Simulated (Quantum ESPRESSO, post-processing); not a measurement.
# F-CC-F chair, 1 layer, stepped through the field along the normal, part 4 of 4

Wanted: a table for F-CC-F chair, 1 layer against the field along the normal, and what can be fitted to it.

Quantum ESPRESSO 7.5; plane-wave DFT, PBE, GBRV ultrasoft pseudopotentials.

So far. Step 2 (Relaxing cell and ions of the reference):  The last row is no step: it is a fresh SCF in the final cell with a new plane-wave basis, -1 meV from the row before. Step 5 (Band structure, 0 V/Å): Along this path the valence top lies at Γ and the conduction bottom at Γ.

### Step 7. Ground state, 0.4 V/Å

Input file m9.scf.in:

```
&control
  prefix = 'm9.scf'
  outdir = './out'
  pseudo_dir = './pseudo'
  calculation = 'scf'
  tprnfor = .true.
  tefield = .true.
  dipfield = .true.
/
&system
  ibrav = 0
  nat = 4
  ntyp = 2
  ecutwfc = 40
  ecutrho = 200
  occupations = 'smearing'
  smearing = 'fd'
  degauss = 0.002
  edir = 3
  emaxpos = 0.97
  eopreg = 0.04
  eamp = 0.00777876
  nbnd = 17
/
&electrons
  conv_thr = 1e-09
  mixing_beta = 0.4
  electron_maxstep = 120
  mixing_mode = 'plain'
  startingpot = 'file'
/
ATOMIC_SPECIES
  F   18.9984  f_pbe_v1.4.uspp.F.UPF
  C   12.0110  c_pbe_v1.2.uspp.F.UPF
CELL_PARAMETERS angstrom
  2.59802602700000 0.00000000000000 0.00000000000000
  -1.29901301400000 2.24995653900000 0.00000000000000
  0.00000000000000 0.00000000000000 20.16666666700000
ATOMIC_POSITIONS crystal
  F   0.666666666700 0.333333333300 0.419481386700
  C   0.666666666700 0.333333333300 0.487883030800
  C   0.333333333300 0.666666666700 0.512116969200
  F   0.333333333300 0.666666666700 0.580518613300
K_POINTS automatic
  12 12 1 0 0 0
```

Started as:

```bash
$ cp -r out/m0.scf.save out/m9.scf.save
$ OMP_NUM_THREADS=1 mpirun -n 4 pw.x -nk 4 -in m9.scf.in > m9.scf.out
```

Output:

```text
[banner, memory and clock lines left out]
Program PWSCF v.7.5 starts
[...]
number of electrons       =        22.00
     number of Kohn-Sham states=           17
     kinetic-energy cutoff     =      40.0000  Ry
     charge density cutoff     =     200.0000  Ry
[...]
number of k points=    74  Fermi-Dirac smearing, width (Ry)=  0.0020
[...]
Dense  grid:    37815 G-vectors     FFT dimensions: (  24,  24, 180)
[...]
The initial density is read from file :
[...]
negative rho (up, down):  2.327E-04 0.000E+00
[...]
Starting wfcs are   16 randomized atomic wfcs +    1 random wfcs
[...]
negative rho (up, down):  2.323E-04 0.000E+00
[...]
estimated scf accuracy    <       0.00956712 Ry
[...]
negative rho (up, down):  2.323E-04 0.000E+00
[...]
estimated scf accuracy    <       0.00852752 Ry
[...]
negative rho (up, down):  2.323E-04 0.000E+00
[...]
estimated scf accuracy    <       0.00001062 Ry
[...]
negative rho (up, down):  2.323E-04 0.000E+00
[...]
estimated scf accuracy    <       0.00000274 Ry
[...]
negative rho (up, down):  2.324E-04 0.000E+00
[...]
estimated scf accuracy    <       0.00000030 Ry
[...]
negative rho (up, down):  2.324E-04 0.000E+00
[...]
estimated scf accuracy    <       0.00000009 Ry
[...]
negative rho (up, down):  2.324E-04 0.000E+00
[...]
estimated scf accuracy    <       0.00000001 Ry
[...]
negative rho (up, down):  2.324E-04 0.000E+00
[...]
Computed dipole along edir(3) :
        Dipole                0.0848 Ry au,          0.2156 Debye
        Dipole field          0.0013 Ry au,
        E field amplitude [Ha a.u.]:  7.7788E-03
        Potential amp.        0.4711 Ry
        Total length         36.5851 bohr
[...]
the Fermi energy is    -2.7410 ev
!    total energy              =    -120.13111570 Ry
     estimated scf accuracy    <          5.5E-10 Ry
     smearing contrib. (-TS)   =       0.00000000 Ry
     internal energy E=F+TS    =    -120.13111570 Ry
[...]
one-electron contribution =   -1124.19029390 Ry
     hartree contribution      =     567.60463420 Ry
     xc contribution           =     -25.86900664 Ry
     ewald contribution        =     462.32475643 Ry
     electric field correction =      -0.00120579 Ry
     convergence has been achieved in   8 iterations
     negative rho (up, down):  2.324E-04 0.000E+00
[...]
Total force =     0.009888     Total SCF correction =     0.000103
[...]
```

Elapsed: 11 s, on 4 MPI ranks of Intel Xeon Platinum 8488C (Sapphire Rapids), shared host; peak memory 0.35 GiB.

Numbers from this step:

| Property | Result |
| --- | --- |
| free energy | -1634.4671 eV |
| Fermi energy | -2.741 eV |
| dipole along the normal | 0.04489 e·Å |
| valence top, on the run's zero | -4.183 eV |
| conduction bottom, on the run's zero | -1.055 eV |
| gap by band count | 3.128 eV |

### Step 8. SCF with pw.x, -0.4 V/Å

m10.scf.in is the input of step 7 with these lines changed:

```diff
@@ -1,3 +1,3 @@
 &control
-  prefix = 'm9.scf'
+  prefix = 'm10.scf'
   outdir = './out'
@@ -21,3 +21,3 @@
   eopreg = 0.04
-  eamp = 0.00777876
+  eamp = -0.00777876
   nbnd = 17
```

Started as:

```bash
$ cp -r out/m0.scf.save out/m10.scf.save
$ OMP_NUM_THREADS=1 mpirun -n 4 pw.x -nk 4 -in m10.scf.in > m10.scf.out
```

Output:

```text
[banner, memory and clock lines left out]
Program PWSCF v.7.5 starts
[...]
number of electrons       =        22.00
     number of Kohn-Sham states=           17
     kinetic-energy cutoff     =      40.0000  Ry
     charge density cutoff     =     200.0000  Ry
[...]
number of k points=    74  Fermi-Dirac smearing, width (Ry)=  0.0020
[...]
Dense  grid:    37815 G-vectors     FFT dimensions: (  24,  24, 180)
[...]
The initial density is read from file :
[...]
negative rho (up, down):  2.327E-04 0.000E+00
[...]
Starting wfcs are   16 randomized atomic wfcs +    1 random wfcs
[...]
negative rho (up, down):  2.323E-04 0.000E+00
[...]
estimated scf accuracy    <       0.00956943 Ry
[...]
negative rho (up, down):  2.323E-04 0.000E+00
[...]
estimated scf accuracy    <       0.00855657 Ry
[...]
negative rho (up, down):  2.323E-04 0.000E+00
[...]
estimated scf accuracy    <       0.00001022 Ry
[...]
negative rho (up, down):  2.323E-04 0.000E+00
[...]
estimated scf accuracy    <       0.00000234 Ry
[...]
negative rho (up, down):  2.324E-04 0.000E+00
[...]
estimated scf accuracy    <       0.00000024 Ry
[...]
negative rho (up, down):  2.324E-04 0.000E+00
[...]
estimated scf accuracy    <       0.00000008 Ry
[...]
negative rho (up, down):  2.324E-04 0.000E+00
[...]
estimated scf accuracy    <          7.7E-09 Ry
[...]
negative rho (up, down):  2.324E-04 0.000E+00
[...]
Computed dipole along edir(3) :
        Dipole               -0.0848 Ry au,         -0.2156 Debye
        Dipole field         -0.0013 Ry au,
        E field amplitude [Ha a.u.]: -7.7788E-03
        Potential amp.       -0.4711 Ry
        Total length         36.5851 bohr
[...]
the Fermi energy is    -2.7318 ev
!    total energy              =    -120.13111568 Ry
     estimated scf accuracy    <          6.1E-10 Ry
     smearing contrib. (-TS)   =       0.00000000 Ry
     internal energy E=F+TS    =    -120.13111568 Ry
[...]
one-electron contribution =   -1124.19030274 Ry
     hartree contribution      =     567.60464341 Ry
     xc contribution           =     -25.86900696 Ry
     ewald contribution        =     462.32475643 Ry
     electric field correction =      -0.00120582 Ry
     convergence has been achieved in   8 iterations
     negative rho (up, down):  2.324E-04 0.000E+00
[...]
Total force =     0.009885     Total SCF correction =     0.000122
[...]
```

Wall time 12 s (4 MPI ranks); peak memory 0.35 GiB.

Numbers from this step:

| Quantity | Value |
| --- | --- |
| Fermi energy | -2.732 eV |
| dipole along the normal | -0.04489 e·Å |
| valence top, on the run's zero | -4.316 eV |
| conduction bottom, on the run's zero | -1.188 eV |

### Step 9. The series side by side

The series in one table, energies over the lowest:

| the field along the normal | dipole (e Å) | gap along the path (eV) | upper vacuum line at the top atoms, over the zero (eV) | lower vacuum line at the bottom atoms, over the zero (eV) | energy (eV) |
| --- | --- | --- | --- | --- | --- |
| -0.4 V/Å | -0.04489 | 3.128 | 7.922 | 7.832 | 0.0000 |
| -0.3 V/Å | -0.03367 | 3.131 | 7.911 | 7.843 | 0.0039 |
| -0.2 V/Å | -0.02244 | 3.133 | 7.9 | 7.855 | 0.0067 |
| -0.1 V/Å | -0.0112 | 3.134 | 7.888 | 7.866 | 0.0084 |
| -0.05 V/Å | -0.0056 | 3.134 | 7.883 | 7.872 | 0.0088 |
| 0 V/Å | 0 | 3.134 | 7.877 | 7.877 | 0.0090 |
| 0.05 V/Å | 0.0056 | 3.134 | 7.871 | 7.883 | 0.0088 |
| 0.1 V/Å | 0.0112 | 3.134 | 7.866 | 7.888 | 0.0084 |
| 0.2 V/Å | 0.02244 | 3.133 | 7.854 | 7.9 | 0.0067 |
| 0.3 V/Å | 0.03367 | 3.131 | 7.843 | 7.911 | 0.0039 |
| 0.4 V/Å | 0.04489 | 3.128 | 7.832 | 7.922 | 0.0000 |

### Step 10. A check by hand

4πα/A = 180.95 × 0.1120 e Å²/V / 5.845 Å² = 3.47 Å.

In linear response the energy changes by −(p₀ + p)E/2: at 0.2 V/Å, −(0.0000 + 0.0224) × 0.2/2 = -0.0022 eV; the runs give -0.0022 eV.

### Step 11. What came out

```
4πα/A from the weak fields                                                       : 3.47 Å
gap along the path, at -0.4 V/Å and at 0.4 V/Å                                   : 3.13, 3.13 eV
upper vacuum line at the top atoms, over the zero, at -0.4 V/Å and at 0.4 V/Å    : 7.92, 7.83 eV
lower vacuum line at the bottom atoms, over the zero, at -0.4 V/Å and at 0.4 V/Å : 7.83, 7.92 eV
```

In words: The series holds 11 members; 4πα/A from the weak fields: 3.47 Å (PBE, GBRV ultrasoft). The strongest fields leave the weak-field line by 0.2 % of the induced dipole. From -0.4 V/Å to 0.4 V/Å the gap along the path stays within 0.006 eV. From -0.4 V/Å to 0.4 V/Å the upper vacuum line at the top atoms, over the zero stays within 0.090 eV. From -0.4 V/Å to 0.4 V/Å the lower vacuum line at the bottom atoms, over the zero stays within 0.090 eV. Ions are held; semilocal gaps are too small; in strong fields empty levels can belong to the vacuum.

[Logs are printed without paths, hosts, clocks, repeated set-up lines and the standing remarks that a program may print on its own settings, such as how far it seeks lower states.]

[Hosts, paths, dates, database ids (printed as entryN), source tags and the programs' standing remarks are cut or masked in the printed files.]

[Maps of the electrostatic potential energy from the unnamed code leave out the sawtooth potential of an applied field or a dipole correction, so their vacuum need not be flat; planar profiles and work functions include it.]
